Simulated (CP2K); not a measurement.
# Core excitations of allene, part 2 of 2

Wanted: line positions and strengths at the C K edge of allene.

CP2K 2026.2; core excitations of allene by linear-response TDDFT with core-valence separation.

So far. Step 2 (Relaxing the start structure): The optimisation converged. Bond lengths (Å): C1–C2 1.309, C2–C3 1.309, C–H 1.092. Step 4 (GW2X correction, C K edge): Against PBEh(45%) in aug-cc-pVTZ, the leading lines move by +4.51 eV (C1, to 285.66) and +4.41 eV (C2, to 285.79).

### 5. Another basis, C K edge

Level of this step: core excitations by linear-response TDDFT with core-valence separation, all-electron GAPW, PBEh(45%) (CP2K).

Changed: basis from aug-cc-pVTZ to aug-pc-1.

run.inp reads:

```
&GLOBAL
  PROJECT mol
  RUN_TYPE ENERGY
  PRINT_LEVEL LOW
  PREFERRED_DIAG_LIBRARY SCALAPACK
&END GLOBAL
&FORCE_EVAL
  &DFT
    BASIS_SET_FILE_NAME EMSL_BASIS_SETS
    POTENTIAL_FILE_NAME POTENTIAL
    AUTO_BASIS RI_XAS MEDIUM
    CHARGE 0
    &MGRID
      CUTOFF 300
      REL_CUTOFF 50
      NGRIDS 5
    &END MGRID
    &QS
      METHOD GAPW
    &END QS
    &POISSON
      PERIODIC NONE
      PSOLVER WAVELET
    &END POISSON
    &SCF
      SCF_GUESS ATOMIC
      EPS_SCF 1.0E-07
      MAX_SCF 60
    &END SCF
    &XC
      &XC_FUNCTIONAL
        &HYB_GGA_XC_PBEH
          _BETA 0.45
        &END HYB_GGA_XC_PBEH
      &END XC_FUNCTIONAL
      &HF
        FRACTION 0.45
        &MEMORY
          MAX_MEMORY 3000
        &END MEMORY
      &END HF
    &END XC
    &XAS_TDP
      &DONOR_STATES
        DEFINE_EXCITED BY_INDEX
        ATOM_LIST 1 2
        STATE_TYPES 1s 1s
        N_SEARCH 3
        LOCALIZE
      &END DONOR_STATES
      TAMM_DANCOFF T
      N_EXCITED 30
      GRID C 150 200
      &KERNEL
        RI_REGION 3
        &XC_FUNCTIONAL
          &HYB_GGA_XC_PBEH
            _BETA 0.45
          &END HYB_GGA_XC_PBEH
        &END XC_FUNCTIONAL
        &EXACT_EXCHANGE
          FRACTION 0.45
        &END EXACT_EXCHANGE
      &END KERNEL
    &END XAS_TDP
    &LOCALIZE
    &END LOCALIZE
  &END DFT
  &SUBSYS
    &CELL
      ABC 12 12 12
      PERIODIC NONE
    &END CELL
    &TOPOLOGY
      &CENTER_COORDINATES
      &END CENTER_COORDINATES
    &END TOPOLOGY
    &COORD
      C     1.309228    0.008337   -0.000275
      C    -0.000014    0.001036   -0.000047
      C    -1.309254   -0.007524    0.000592
      H     1.879055   -0.660598   -0.648259
      H     1.871732    0.683430    0.647569
      H    -1.880261    0.635946   -0.671449
      H    -1.870486   -0.660627    0.671869
    &END COORD
    &KIND C
      BASIS_SET aug-pc-1
      POTENTIAL ALL
    &END KIND
    &KIND H
      BASIS_SET aug-pc-1
      POTENTIAL ALL
    &END KIND
  &END SUBSYS
&END FORCE_EVAL
```

Launch:

```bash
> OMP_NUM_THREADS=2 cp2k.psmp -i run.inp -o run.out
```

Numbers of over 12 decimals in the logs are rounded to 6 here.

What it wrote:

```text
 [... SCF ...]
 Total energy:                                              -116.498943
 [...]
  # Start of calculations for donor state of type 1s for atom   1 of kind C
    The following localized MO(s) have been associated with the donor state(s)
    based on the overlap with the components of a minimal STO basis:
                                             Spin   MO index     overlap(sum)
                                                1          2          0.99094
[...]
Mulliken population analysis retricted to the associated MO(s) yields:
                                                  Spin  MO index     charge
                                                     1         1      0.989
    Calculations done:
    First singlet XAS excitation energy (eV):                281.459351
  !===========================================================================!
  !     End of TDDFPT driven X-rays absorption spectroscopy calculations      !
  !===========================================================================!
 ENERGY| Total FORCE_EVAL ( QS ) energy [hartree]           -116.498943
```

It took 34 s on 2 threads of Arm Neoverse V1, shared host; peak memory 1.2 GiB.

Against PBEh(45%) in aug-cc-pVTZ, the leading lines move by +0.23 eV (C1, to 281.38) and +0.08 eV (C2, to 281.46).

```tsv
atom	energy (eV)	states	strength, one atom
C1 (bonded to C and 2 H), 2 alike	281.38	1	0.0483
	283.21	1	0.0044
	283.93	1	0.0030
	284.96	1	0.0032
C2 (bonded to 2 C)	281.46	2	0.1210
	287.93	2	0.0043
	288.00	1	0.0020
	288.38	2	0.0045
```

### 6. Another basis, C K edge

Changed: basis from aug-cc-pVTZ to 6-31G*.

run.inp reads:

```
&GLOBAL
  PROJECT mol
  RUN_TYPE ENERGY
  PRINT_LEVEL LOW
  PREFERRED_DIAG_LIBRARY SCALAPACK
&END GLOBAL
&FORCE_EVAL
  &DFT
    BASIS_SET_FILE_NAME EMSL_BASIS_SETS
    POTENTIAL_FILE_NAME POTENTIAL
    AUTO_BASIS RI_XAS MEDIUM
    CHARGE 0
    &MGRID
      CUTOFF 300
      REL_CUTOFF 50
      NGRIDS 5
    &END MGRID
    &QS
      METHOD GAPW
    &END QS
    &POISSON
      PERIODIC NONE
      PSOLVER WAVELET
    &END POISSON
    &SCF
      SCF_GUESS ATOMIC
      EPS_SCF 1.0E-07
      MAX_SCF 60
    &END SCF
    &XC
      &XC_FUNCTIONAL
        &HYB_GGA_XC_PBEH
          _BETA 0.45
        &END HYB_GGA_XC_PBEH
      &END XC_FUNCTIONAL
      &HF
        FRACTION 0.45
        &MEMORY
          MAX_MEMORY 3000
        &END MEMORY
      &END HF
    &END XC
    &XAS_TDP
      &DONOR_STATES
        DEFINE_EXCITED BY_INDEX
        ATOM_LIST 1 2
        STATE_TYPES 1s 1s
        N_SEARCH 3
        LOCALIZE
      &END DONOR_STATES
      TAMM_DANCOFF T
      N_EXCITED 30
      GRID C 150 200
      &KERNEL
        RI_REGION 3
        &XC_FUNCTIONAL
          &HYB_GGA_XC_PBEH
            _BETA 0.45
          &END HYB_GGA_XC_PBEH
        &END XC_FUNCTIONAL
        &EXACT_EXCHANGE
          FRACTION 0.45
        &END EXACT_EXCHANGE
      &END KERNEL
    &END XAS_TDP
    &LOCALIZE
    &END LOCALIZE
  &END DFT
  &SUBSYS
    &CELL
      ABC 12 12 12
      PERIODIC NONE
    &END CELL
    &TOPOLOGY
      &CENTER_COORDINATES
      &END CENTER_COORDINATES
    &END TOPOLOGY
    &COORD
      C     1.309228    0.008337   -0.000275
      C    -0.000014    0.001036   -0.000047
      C    -1.309254   -0.007524    0.000592
      H     1.879055   -0.660598   -0.648259
      H     1.871732    0.683430    0.647569
      H    -1.880261    0.635946   -0.671449
      H    -1.870486   -0.660627    0.671869
    &END COORD
    &KIND C
      BASIS_SET 6-31G*
      POTENTIAL ALL
    &END KIND
    &KIND H
      BASIS_SET 6-31G*
      POTENTIAL ALL
    &END KIND
  &END SUBSYS
&END FORCE_EVAL
```

What it wrote:

```text
 [... SCF ...]
 Total energy:                                              -116.513102
 [...]
  # Start of calculations for donor state of type 1s for atom   1 of kind C
    The following localized MO(s) have been associated with the donor state(s)
    based on the overlap with the components of a minimal STO basis:
                                             Spin   MO index     overlap(sum)
                                                1          2          0.99807
[...]
Mulliken population analysis retricted to the associated MO(s) yields:
                                                  Spin  MO index     charge
                                                     1         1      0.999
    Calculations done:
    First singlet XAS excitation energy (eV):                281.765142
  !===========================================================================!
  !     End of TDDFPT driven X-rays absorption spectroscopy calculations      !
  !===========================================================================!
 ENERGY| Total FORCE_EVAL ( QS ) energy [hartree]           -116.513102
```

It took 22 s on 2 threads; peak memory 1 GiB.

Against PBEh(45%) in aug-cc-pVTZ, the leading lines move by +0.42 eV (C1, to 281.57) and +0.38 eV (C2, to 281.76). The next line of C1 over the strength cut lies 1.95 eV higher, against 1.83.

```tsv
atom	energy (eV)	states	strength, one atom
C1 (bonded to C and 2 H), 2 alike	281.57	1	0.0464
	283.52	1	0.0040
	285.92	1	0.0127
	287.53	1	0.0543
C2 (bonded to 2 C)	281.76	2	0.1134
	290.15	2	0.0088
	292.79	1	0.0325
	297.13	2	0.1305
```

### 7. The C K edge level by level

```tsv
level	exact exchange (%)	C1 (eV)	C2 (eV)
PBEh(45%)	45	281.15	281.38
PBEh(45%) + GW2X	45	285.66	285.79
```

Leading lines.

### 8. Outcome

| Property | Result |
| --- | --- |
| C 1s ionisation energy, PBEh(45%) + GW2X | C1 290.42 and C2 290.93 eV |
| C K edge, leading lines, PBEh(45%) + GW2X | C1 285.66 eV and C2 285.79 eV |

What this shows: At PBEh(45%) + GW2X the leading lines run from C1 (bonded to C and 2 H) to C2 (bonded to 2 C) over 0.13 eV. Lines are vertical, at one geometry, with no vibrational structure. GW2X ionisation energies and lines can be off by 1 to 2 eV either way, and a good line position may hide errors that cancel. These values hold no scalar relativity, about 0.1 eV for C 1s. Rydberg lines, and the discretised continuum above threshold, depend on the basis and the box.

[Banner, clock and machine lines of the logs are left out without a mark of their own.]

[Logs are printed without paths, hosts, clocks, repeated set-up lines and the standing remarks that a program may print on its own settings, such as how far it seeks lower states.]

[Hosts, paths, dates, database ids (printed as entryN), source tags and the programs' standing remarks are cut or masked in the printed files.]
